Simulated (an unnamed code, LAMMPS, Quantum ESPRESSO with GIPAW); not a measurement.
# 29Si and 1H NMR of a model of amorphous silica with Si-H groups

Which local units give which NMR lines? A small periodic model is made and every site computed. The system is an amorphous silica with Si-H groups of 47 atoms, Si15H4O28.

Most raw output is cut from this account.

## (1) Making the glass

A glass has no crystal structure to start from, so one is made by melting and cooling. A pair potential does this in seconds, where DFT would need days.

14 SiO2 and 1 SiF4 are placed at random in a cube, melted at 3000 K and cooled at 20 K/ps under a pair potential with partial charges, then annealed from 600 K and put through a short minimisation. The parameters are a working set for making starting structures, not a validated force field for this composition.

File glass.data:

```
glass

47 atoms
3 atom types

0 8.9001 xlo xhi
0 8.9001 ylo yhi
0 8.9001 zlo zhi

Masses

1 28.085 # Si
2 18.998 # F
3 15.999 # O

Atoms # charge

1 1 2.4000 8.8947 6.5809 3.0074
2 1 2.4000 7.5696 8.8213 1.9222
3 1 2.4000 2.5329 7.4540 3.6796
4 1 2.4000 4.0714 4.5980 4.7560
5 1 2.4000 0.8170 1.9048 4.8303
6 1 2.4000 1.5347 2.4252 8.5603
7 1 2.4000 8.3595 5.3724 4.6800
8 1 2.4000 5.7887 5.1436 3.6974
9 1 2.4000 0.4142 8.6146 6.3406
10 1 2.4000 2.5768 1.4055 2.1117
11 1 2.4000 3.9947 0.1690 4.2442
12 1 2.4000 7.1814 6.5618 2.5225
13 1 2.4000 1.1351 6.5131 0.7940
14 1 2.4000 6.9477 3.9041 4.3213
15 1 2.4000 4.5004 4.5538 2.4857
16 2 -0.6000 4.3184 4.2528 8.4732
17 2 -0.6000 4.7915 6.8815 1.9768
18 2 -0.6000 5.9053 1.6583 4.7926
19 2 -0.6000 7.1544 5.8677 8.3610
20 3 -1.2000 1.7339 4.5263 7.2025
21 3 -1.2000 8.3599 2.0047 2.7569
22 3 -1.2000 6.1668 3.6595 0.8751
23 3 -1.2000 5.4825 8.2150 6.1573
24 3 -1.2000 4.3194 6.8149 5.3724
[... 20 lines left out ...]
45 3 -1.2000 5.6945 1.6493 8.5893
46 3 -1.2000 7.4639 7.4481 4.7148
47 3 -1.2000 6.0187 8.5696 8.1142
```

File in.glass:

```
units metal
atom_style charge
boundary p p p
read_data glass.data
pair_style hybrid/overlay coul/dsf 0.25 8.0 pedone 5.5
pair_coeff * * coul/dsf
pair_coeff 1 1 pedone 0 1 1 20 # Si-Si
pair_coeff 1 2 pedone 0.272443 2.0067 2.02 1 # Si-F
pair_coeff 1 3 pedone 0.340554 2.0067 2.1 1 # Si-O
pair_coeff 2 2 pedone 0.042395 1.379316 3.404836 22 # F-F
pair_coeff 2 3 pedone 0.042395 1.379316 3.51014 22 # F-O
pair_coeff 3 3 pedone 0.042395 1.379316 3.618701 22 # O-O
neigh_modify every 1 delay 0 check yes one 4000
minimize 1e-6 1e-6 300 3000
reset_timestep 0
timestep 0.001
velocity all create 3000 5381 mom yes rot yes
thermo_style custom step temp pe press vol density
thermo 5000
fix 1 all nvt temp 3000 3000 0.1
run 20000
unfix 1
timestep 0.002
thermo 5625
dump 1 all custom 13500 quench.dump id type xs ys zs
dump_modify 1 sort id
fix 2 all nvt temp 3000 300 0.1
run 67500
unfix 2
undump 1
thermo 2500
fix 3 all npt temp 600 300 0.1 iso 1.0 1.0 1.0
run 15000
unfix 3
fix 4 all box/relax iso 0.0
minimize 1e-10 1e-8 2000 20000
write_dump all custom final.dump id type xs ys zs modify sort id
```

On the command line:

```sh
$ lmp -in in.glass -log none -nocite
```

After the quench: F replaced by H on its Si.

## (2) Relaxation by DFT

NMR parameters follow bond lengths and angles closely, so the start is relaxed by DFT first. Cell and atoms are free. D3 dispersion is added for the weak contacts.

This step: DFT, PBE-D3(BJ), plane waves, PAW, scalar-relativistic, relaxation; PAW set soft_1 (unnamed code).

File input.yaml:

```yaml
crystal:
  lattice:
    - [8.5452367579, 0.0, 0.0]
    - [0.0, 8.5452367579, 0.0]
    - [0.0, 0.0, 8.5452367579]
  atoms:
    - { symbol: Si, position: [0.940812, 0.379088, 0.466035] }
    - { symbol: Si, position: [0.678972, 0.398411, 0.985289] }
    - { symbol: Si, position: [0.417734, 0.471618, 0.460958] }
    - { symbol: Si, position: [0.252992, 0.666187, 0.681598] }
    - { symbol: Si, position: [0.437405, 0.991258, 0.57323] }
    - { symbol: Si, position: [0.11914, 0.141164, 0.648969] }
    - { symbol: Si, position: [0.999821, 0.536244, 0.145972] }
    - { symbol: Si, position: [0.934017, 0.820686, 0.572411] }
[... 35 atom lines left out ...]
    - { symbol: O, position: [0.363731, 0.821455, 0.637411] }
    - { symbol: O, position: [0.512128, 0.403331, 0.079043] }
    - { symbol: O, position: [0.181443, 0.472598, 0.124813] }
    - { symbol: O, position: [0.856084, 0.454087, 0.608336] }
  symmetry: { detect: false }
kpoints:
  mp_grid: { grid: [2, 2, 2] }
scf:
  occupations: { method: fermi_dirac, width: 0.05 }
hamiltonian:
  xc: pbe
  dispersion: d3bj
  pseudopotentials: { kind: paw, paw: { folder: soft_1 } }
output:
  forces: true
  stress: true
relax:
  f_tol: 0.04
  max_steps: 150
  escape_saddle: false
  cell: { stress_tol: 0.4, fix: [] }
```

On the command line:

```sh
$ dft run input.yaml --threads 4 --pin off --max-ram 16384MiB --backend cpu --events-out ev --progress --plain --runs-dir out
```

Wall time 6.9 min (4 threads of Arm Neoverse V1, shared host); peak memory 2.4 GiB.

Relaxation path (22 of 26):

```tsv
step	energy less that of the first step (eV)	largest force component (eV/Å)	pressure (GPa)	volume (Å³)
1	0.0000	4.1285	4.40	623.98
2	-1.9435	3.0914	2.15	631.55
3	-3.7447	1.3353	1.63	629.07
5	-4.5940	0.3007	0.20	631.64
6	-4.7097	0.2212	0.01	632.83
7	-4.7964	0.1233	-0.11	631.82
8	-4.8499	0.2120	-0.05	629.77
9	-4.8849	0.5735	-0.12	630.66
11	-5.0236	0.3406	-0.30	631.55
12	-5.0673	0.2013	-0.07	634.95
13	-5.0861	0.1077	0.00	633.66
14	-5.0884	0.1989	-0.33	634.03
15	-5.0930	0.1262	0.36	632.59
16	-5.1000	0.1148	-0.15	635.33
18	-5.1073	0.1478	0.10	633.96
19	-5.1125	0.0731	0.04	634.27
20	-5.1136	0.0218	0.01	634.46
21*	-5.3782	0.0209	0.57	634.46
22	-5.3888	0.1721	0.01	641.13
24	-5.4199	0.0599	0.00	641.27
25	-5.4208	0.0228	0.00	641.36
26*	-5.4387	0.0227	0.02	641.36
```

Relaxation steps marked * repeat the geometry before them on a plane-wave basis chosen anew for their cell, so energy and pressure can jump there. Other such steps can lie between the rows shown.

```tsv
cell as run	before	after	change
a (Å)	8.545	8.187	-4.2 %
b (Å)	8.545	9.281	+8.6 %
c (Å)	8.545	8.562	+0.2 %
α (°)	90.00	88.94	-1.2 %
β (°)	90.00	92.08	+2.3 %
γ (°)	90.00	99.44	+10.5 %
volume (Å³/atom)	13.28	13.65	+2.8 %
```

The atoms that moved most (Å, as changes of fractional coordinates times the final cell):

```tsv
atom	dx	dy	dz	length
H19	-0.213	2.016	-0.985	2.254
H17	0.685	1.007	-0.587	1.352
O33	0.195	-0.974	-0.243	1.022
O34	-0.964	0.265	-0.210	1.022
O39	0.410	-0.858	-0.354	1.015
O29	0.845	0.165	0.448	0.971
O36	0.899	-0.087	0.048	0.905
Si11	0.140	0.770	-0.421	0.888
```

## (3) Electric field gradients

Nuclei with spin above ½ feel the field gradient, which sets the width and offset of their lines. It is a ground-state property, so one SCF run gives it.

This step: DFT, PBE, plane waves, PAW, scalar-relativistic, field gradients; PAW set soft_1, on the relaxed atoms.

File input.yaml:

```yaml
crystal:
  lattice:
    - [8.15452098, -0.71550562, -0.14923213]
    - [-0.71550562, 9.25343738, 0.07623952]
    - [-0.14923213, 0.07623952, 8.56082739]
  atoms:
    - { symbol: Si, position: [0.90633709, 0.34017824, 0.5098594] }
    - { symbol: Si, position: [0.60990014, 0.39604251, 0.98305402] }
[... 39 atom lines left out ...]
    - { symbol: O, position: [0.96288337, 0.81393775, 0.38594143] }
    - { symbol: O, position: [0.94248744, 0.65168907, 0.13399678] }
    - { symbol: O, position: [0.3996312, 0.84700221, 0.60879237] }
    - { symbol: O, position: [0.44114145, 0.42744645, 0.06165664] }
    - { symbol: O, position: [0.11008774, 0.43096031, 0.09761711] }
    - { symbol: O, position: [0.86425724, 0.44155681, 0.65302822] }
  symmetry: { detect: false }
kpoints:
  mp_grid: { grid: [2, 2, 2] }
scf:
  occupations: { method: fixed }
hamiltonian:
  xc: pbe
  pseudopotentials: { kind: paw, frozen_core: stored, paw: { folder: soft_1 } }
output:
  forces: true
  stress: true
  efg: { quadrupole_moments_barn: { H: 0.00285783, O: -0.02558 } }
  write_density: true
  write_potential: true
  elf: true
  volumetric_format: npy
```

Elapsed: 32 s, on 4 threads; peak memory 2.4 GiB.

The largest coupling is 6.7 MHz, on O37 (bridging Si-O-Si).

## (4) The SCF step for GIPAW

The magnetic response is built on the occupied wave functions of its own program, converged tightly since errors pass straight into the currents. One k-point at (¼, ¼, ¼) stands for the zone, which converges faster than Γ at the same cost.

A patched development version of Quantum ESPRESSO. The PAW files were made with ld1.x from the pslibrary 1.0.0 recipes, with GIPAW reconstruction switched on.

File scf.in:

```
&control
  calculation = 'scf'
  prefix = 'x'
  outdir = './tmp/'
  pseudo_dir = './'
/
&system
  ibrav = 0
  nat = 47
  ntyp = 3
  ecutwfc = 50
  ecutrho = 330
  nbnd = 116
  nosym = .true.
/
&electrons
  conv_thr = 1.0d-09
  mixing_beta = 0.7
  electron_maxstep = 100
/
ATOMIC_SPECIES
  Si 28.085 Si.pbe-n-kjpaw_psl.1.0.0-gipaw.UPF
  H 1.008 H.pbe-kjpaw_psl.1.0.0-gipaw.UPF
  O 15.999 O.pbe-n-kjpaw_psl.1.0.0-gipaw.UPF
CELL_PARAMETERS angstrom
  8.15452098 -0.71550562 -0.14923213
  -0.71550562 9.25343738 0.07623952
  -0.14923213 0.07623952 8.56082739
ATOMIC_POSITIONS crystal
  Si 0.90633709 0.34017824 0.50985940
  Si 0.60990014 0.39604251 0.98305402
  Si 0.41222111 0.52436553 0.46389801
  Si 0.27755190 0.71247614 0.68692590
  Si 0.42773486 1.01082221 0.53408671
  Si 0.09772310 0.10924258 0.65719082
  Si 0.94623676 0.47980050 0.17393106
  Si 0.94206599 0.80727954 0.57428000
[... 35 atom lines left out ...]
  O 0.39963120 0.84700221 0.60879237
  O 0.44114145 0.42744645 0.06165664
  O 0.11008774 0.43096031 0.09761711
  O 0.86425724 0.44155681 0.65302822
K_POINTS crystal
  1
  0.25 0.25 0.25 1
```

On the command line:

```sh
$ mpirun -np 4 pw.x -in scf.in > scf.out
```

## (5) Shieldings

A weak, long-wave magnetic field induces currents, and the field that they make at each nucleus is its shielding.

File nmr.in:

```
&inputgipaw
  job = 'nmr'
  prefix = 'x'
  tmp_dir = './tmp/'
  restart_mode = 'from_scratch'
  verbosity = 'low'
  q_gipaw = 0.01
  spline_ps = .true.
  conv_threshold = 1.0d-12
  use_nmr_macroscopic_shape = .false.
  pawproj(1) = .true.
  pawproj(2) = .true.
  pawproj(3) = .true.
/
```

On the command line:

```sh
$ mpirun -np 4 gipaw.x -in nmr.in > nmr.out
```

This build of gipaw.x prints that it isn't audited and that its numbers are no references by themselves.

The f-sum rule, a check on cutoff and mesh, is missed by at most 0.065 electrons on its diagonal, or 0.001 an atom. Its off-diagonal terms don't vanish on a single k-point.

## (6) NMR parameters atom by atom

A spectrum shows classes of sites and no single atoms, so each atom is labelled by its neighbours.

Reference lines, from the same functional and files: 17O: δ = (263.5 − σ) / 1.182, zero at liquid water, fitted to 7 measured sites in Al2O3, Li2SO4·H2O, MgO, Na2Si2O5 and SiO2, with a scatter of 5.0 ppm (standard error over the points kept). Those crystals were relaxed in atoms and cell by the unnamed code on the PAW set used for this model (soft_1). The σ that goes into the line is σ_iso plus the shape term of a spherical sample, 6.9 ppm here. No line is used for 1H: its fit to 5 measured sites scatters by 1.0 ppm, over our bar.

The shieldings hold no macroscopic shape term. Neighbours count within bond cut-offs, each next neighbour once, also across a shared edge; Qn counts bridges to any network cation, and angles are those at anions between two network cations; modifiers count anions within a fixed reach (Li 2.6, Na and Ca 3.0, Sr 3.2, Ba 3.4, K 3.45 Å to O), and bonds to H stay out of an anion's mean; (×n) marks like atoms. Qn is a tetrahedron with n bridging anions; a number in brackets is a coordination number. C_Q is for 2H and 17O.

```tsv
atom	surroundings	further	mean bond (Å)	bridge angle (°)	σ_iso (ppm)	span (ppm)	δ_iso (ppm)	C_Q (MHz)	η_Q
Si1	HSiO3	next 3 Si	1.635	140	400.2	23.5	-	-	-
Si2	Q4	next 4 Si	1.634	141	431.7	24.2	-	-	-
Si3	Q4	next 4 Si	1.630	137	427.0	30.5	-	-	-
Si4	Q4	next 4 Si	1.624	138	426.7	53.6	-	-	-
Si5	HSiO3	next 3 Si	1.635	144	402.2	35.9	-	-	-
Si6	Q4	next 4 Si	1.632	146	434.6	30.4	-	-	-
Si7	Q4	next 4 Si	1.634	141	429.4	17.3	-	-	-
Si8	Q4	next 4 Si	1.628	144	433.8	37.6	-	-	-
Si9	Q4	next 4 Si	1.628	144	433.7	40.8	-	-	-
Si10	Q4	next 4 Si	1.629	149	437.6	24.6	-	-	-
Si11	HHSiO2	next 2 Si	1.655	128	356.1	16.5	-	-	-
Si12	Q4	next 4 Si	1.630	135	421.8	40.6	-	-	-
Si13	Q4	next 4 Si	1.627	136	421.1	52.9	-	-	-
Si14	Q4	next 4 Si	1.630	134	421.5	21.4	-	-	-
Si15	Q4	next 4 Si	1.635	144	434.3	12.0	-	-	-
H16	H on Si	-	-	-	18.45	4.3	-	0.102	0.03
H17	H on Si	-	-	-	18.27	5.6	-	0.094	0.01
H18	H on Si	-	-	-	18.49	4.8	-	0.097	0.01
H19	H on Si	-	-	-	18.23	7.8	-	0.105	0.04
O20	bridging Si-O-Si	-	1.624	143	197.8	-	49.8	-6.14	0.19
O21	bridging Si-O-Si	-	1.635	147	191.3	-	55.3	-6.10	0.19
O22	bridging Si-O-Si	-	1.628	146	211.0	-	38.6	-6.53	0.19
O23	bridging Si-O-Si	-	1.631	131	196.8	-	50.6	-5.71	0.47
O24	bridging Si-O-Si	-	1.632	132	200.0	-	47.9	-5.43	0.41
O25	bridging Si-O-Si	-	1.635	148	206.8	-	42.2	-6.51	0.10
O26	bridging Si-O-Si	-	1.629	135	207.6	-	41.5	-6.08	0.30
O27	bridging Si-O-Si	-	1.626	138	196.0	-	51.3	-6.02	0.31
O28	bridging Si-O-Si	-	1.628	137	206.3	-	42.6	-5.97	0.27
O29	bridging Si-O-Si	-	1.615	168	191.4	-	55.2	-6.47	0.11
O30	bridging Si-O-Si	-	1.626	149	203.8	-	44.7	-6.26	0.21
O31	bridging Si-O-Si	-	1.627	145	209.8	-	39.6	-6.30	0.21
O32	bridging Si-O-Si	-	1.633	131	203.2	-	45.3	-5.76	0.30
O33	bridging Si-O-Si	-	1.641	135	206.2	-	42.7	-6.34	0.28
O34	bridging Si-O-Si	-	1.648	129	197.8	-	49.8	-5.46	0.38
O35	bridging Si-O-Si	-	1.638	123	196.0	-	51.3	-5.56	0.35
O36	bridging Si-O-Si	-	1.621	123	205.8	-	43.0	-4.84	0.63
O37	bridging Si-O-Si	-	1.638	149	206.8	-	42.1	-6.71	0.10
O38	bridging Si-O-Si	-	1.632	159	195.7	-	51.5	-6.50	0.12
O39	bridging Si-O-Si	-	1.627	155	191.8	-	54.9	-6.07	0.10
O40	bridging Si-O-Si	-	1.649	124	180.6	-	64.4	-5.38	0.26
O41	bridging Si-O-Si	-	1.638	128	198.8	-	49.0	-5.60	0.43
O42	bridging Si-O-Si	-	1.625	159	209.5	-	39.9	-6.70	0.12
O43	bridging Si-O-Si	-	1.627	130	203.4	-	45.1	-5.51	0.44
O44	bridging Si-O-Si	-	1.620	149	165.8	-	76.9	-5.81	0.06
O45	bridging Si-O-Si	-	1.631	148	212.6	-	37.3	-6.66	0.07
O46	bridging Si-O-Si	-	1.644	138	203.2	-	45.2	-6.45	0.17
O47	bridging Si-O-Si	-	1.632	131	189.1	-	57.2	-5.24	0.33
```

Gathered by surroundings (P_Q = |C_Q| (1 + η²/3)^½):

```tsv
nucleus	surroundings	atoms	scale	mean (ppm)	range (ppm)	mean P_Q (MHz)
29Si	HHSiO2	1	σ_iso	356.1	-	-
29Si	HSiO3	2	σ_iso	401.2	400.2 to 402.2	-
29Si	Q4	12	σ_iso	429.4	421.1 to 437.6	-
1H	H on Si	4	σ_iso	18.36	18.23 to 18.49	-
17O	bridging Si-O-Si	28	δ_iso	48.4	37.3 to 76.9	6.08
```

Simulated spectrum: 17O fast MAS, 11.7 T (67.6 MHz), central transition to second order, lines broadened by 4 ppm; rigid lattice, with dipolar and J couplings and satellite transitions left out.

δ (ppm), intensity and a bar:
```
     85.6       0.00 
     79.4       0.00 
     73.2       0.00 
     67.0       0.00 
     60.7       0.06 ##
     54.5       0.07 ##
     48.3       0.11 ###
     42.1       0.28 ########
     35.9       0.49 ###############
     29.7       0.67 ####################
     23.4       0.86 ##########################
     17.2       1.00 ##############################
     16.2       1.00 ##############################
     11.0       0.95 ############################
      4.8       0.79 ########################
     -1.4       0.73 ######################
     -7.6       0.71 #####################
    -13.9       0.64 ###################
    -20.1       0.60 ##################
    -26.3       0.54 ################
    -32.5       0.47 ##############
    -38.7       0.35 ##########
    -44.9       0.29 #########
    -51.2       0.21 ######
    -57.4       0.10 ###
    -63.6       0.06 ##
    -69.8       0.05 #
    -76.0       0.04 #
    -82.2       0.03 #
    -88.5       0.02 #
    -94.7       0.01 
   -100.9       0.01 
   -107.1       0.00 
   -113.3       0.00 
   -119.5       0.00 
   -125.8       0.00 
   -131.5       0.00
```

Well-separated maxima, weaker and overlapping ones left out (ppm: height): 16.2: 1.00.

## (7) What came out

| Quantity | Value |
| --- | --- |
| non-bridging anions (with OH) per network cation | 0.00 |
| 29Si, HHSiO2 | 1 atom, mean σ_iso 356.1 ppm |
| 29Si, HSiO3 | 2 atoms, mean σ_iso 401.2 ppm |
| 29Si in Q4 | 12 atoms, mean σ_iso 429.4 ppm |
| 1H, H on Si | 4 atoms, mean σ_iso 18.36 ppm |
| 17O, bridging Si-O-Si | 28 atoms, mean δ_iso 48.4 ppm, mean P_Q 6.08 MHz |

In words: The 47 atoms fall into 5 classes of surroundings; 29Si covers σ_iso 356.1 to 437.6 ppm over HHSiO2, HSiO3 and Q4. Over the 12 sites of class Q4, σ_iso rises with the mean bridging angle, by 1.1 ppm for each degree (correlation +0.97). The cell grew by 2.8 % in volume. A cell this small, quenched at 20 K/ps, samples local units but gives no reliable shares of them. The Si-H groups were made from Si-F groups after the quench, so their surroundings are those of a fluorinated melt. In tests on four oxide crystals this set-up gave field gradients 4 to 9 % above those of a second PAW code at oxygen, and 6 % below at Al in corundum. Shieldings of H without the shape term lie 6.9 ppm below those of a spherical sample. Hydrogen's values are less sure: it is a fixed classical nucleus here, and the bulk susceptibility matters on its narrow scale. The response used a single k-point, (¼, ¼, ¼). In tests on three oxide cells of about 25 atoms that left errors of 1 to 3.5 ppm on Si and Al, under 1 ppm on B, Li and H and 5 to 12 ppm on O (r.m.s., against a shifted 2×2×2 mesh); other nuclei were not tested. Spans missed by up to 10 ppm on Si and Al and by tens of ppm on O, so none are given for anions.

[Logs are printed without paths, hosts, clocks, repeated set-up lines and the standing remarks that a program may print on its own settings, such as how far it seeks lower states.]

[Hosts, paths, dates, database ids (printed as entryN), source tags and the programs' standing remarks are cut or masked in the printed files.]

[Where a shifted k mesh is named, it is that of the shielding runs; field gradients and relaxations by the unnamed code can have run on the unshifted mesh.]

[This study's Quantum ESPRESSO runs used a patched development version (8.0dev).]
